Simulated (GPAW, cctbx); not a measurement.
# (PbSe)2(SnSe)2: what bonding does to one electron reflection, worked out

(PbSe)2(SnSe)2, P4/nmm (no. 129, origin choice 1), a = 4.3307 Å, b = 4.3307 Å, c = 12.3132 Å, α = 90.00°, β = 90.00°, γ = 90.00°.

| atom | mult. | x | y | z |
| --- | --- | --- | --- | --- |
| Pb1 | 2 | 1/2 | 0 | 0.8740 |
| Sn1 | 2 | 1/2 | 0 | 0.3762 |
| Se1 | 2 | 0 | 1/2 | 0.8717 |
| Se2 | 2 | 0 | 1/2 | 0.3781 |

The cell is a (PbSe)2(SnSe)2 superlattice along [001] of the rock-salt type, started at the mean lattice constant and relaxed freely, with no substrate.

A DFT run (GPAW, PBE, 450 eV, 6×6×2 k-points (along the axes of the calculation cell), Fermi–Dirac width 0.05 eV) gives the static X-ray structure factor of 102 as 117.332 e for the conventional cell; superposed free atoms give 118.064 e. **Problem.** Find the Fourier component V of the crystal potential and the two-beam extinction distance at 300 kV in both cases.

### 1. Geometry

The cell volume is Ω = 230.93 Å³ and d(102) = 3.5421 Å, so g = 1/d = 0.2823 Å⁻¹.

### 2. The nuclei

Electrons feel nuclei as well as electrons, so the nuclear charges are summed with the same phases.

Phase sums Σ exp(2πi h·x), turned so that the total is real and positive: Pb +2.000, Sn +2.000, Se -3.997. Then F_Z = 82 × (+2.000) + 50 × (+2.000) + 34 × (-3.997) = 128.09 e. The electron term has the same sign for this reflection.

### 3. Mott–Bethe

Poisson's equation, term by term, gives V = (e/4πε₀)(F_Z − F)/(πΩg²), with e/4πε₀ = 14.3996 V Å.

The prefactor is 14.3996 × 3.5421²/(π × 230.93) = 0.24903 V per electron. Free atoms: (128.09 − 118.064) × 0.24903 = 2.497 V. Crystal: (128.09 − 117.332) × 0.24903 = 2.679 V. F changes by -0.62 % and V by +7.3 %: the same 0.73 e is measured against F_Z − F = 10.0 e in place of F = 118.1 e.

### 4. Extinction distance

In the two-beam case ξ = 1/(λU) with U = 2γm₀eV/h², that is ξ = 150.41 V Å²/(γλV).

At 300 kV, λ = 0.01969 Å and γ = 1.5871. Free atoms: ξ = 1928 Å. Crystal: ξ = 1797 Å. The thickness fringes go as sin²(πt/ξ), so the two patterns slip by a quarter of a period when t|1/ξ₁ − 1/ξ₀| = 1/4, at t ≈ 660 nm. Thermal motion, absorption and many-beam coupling, left out here, change a real pattern.

### 5. Answer

V(102) is 2.68 V against 2.50 V, and ξ is 1797 against 1928 Å. Limits: static atoms, two beams.

Wall times of the underlying runs (SnPbSe2), on shared hosts:

| program | run | level | atoms | k-mesh | cutoff | hardware | wall time |
| --- | --- | --- | --- | --- | --- | --- | --- |
| GPAW | relaxation | PBE | 8 | 5×5×2 | 570 eV | 4 MPI ranks of AMD EPYC 9R45 (Zen 5) | 57 s |
| GPAW | SCF and density | PBE | 8 | 6×6×2 | 450 eV | 4 MPI ranks of AMD EPYC 9R45 (Zen 5) | 17 s |
| cctbx | structure factors | – | – | – | – | 1 thread of AMD EPYC 9R45 (Zen 5) | 0.17 s |

Each time is that of one step. Some steps read the files of earlier runs, which need not all be listed here.
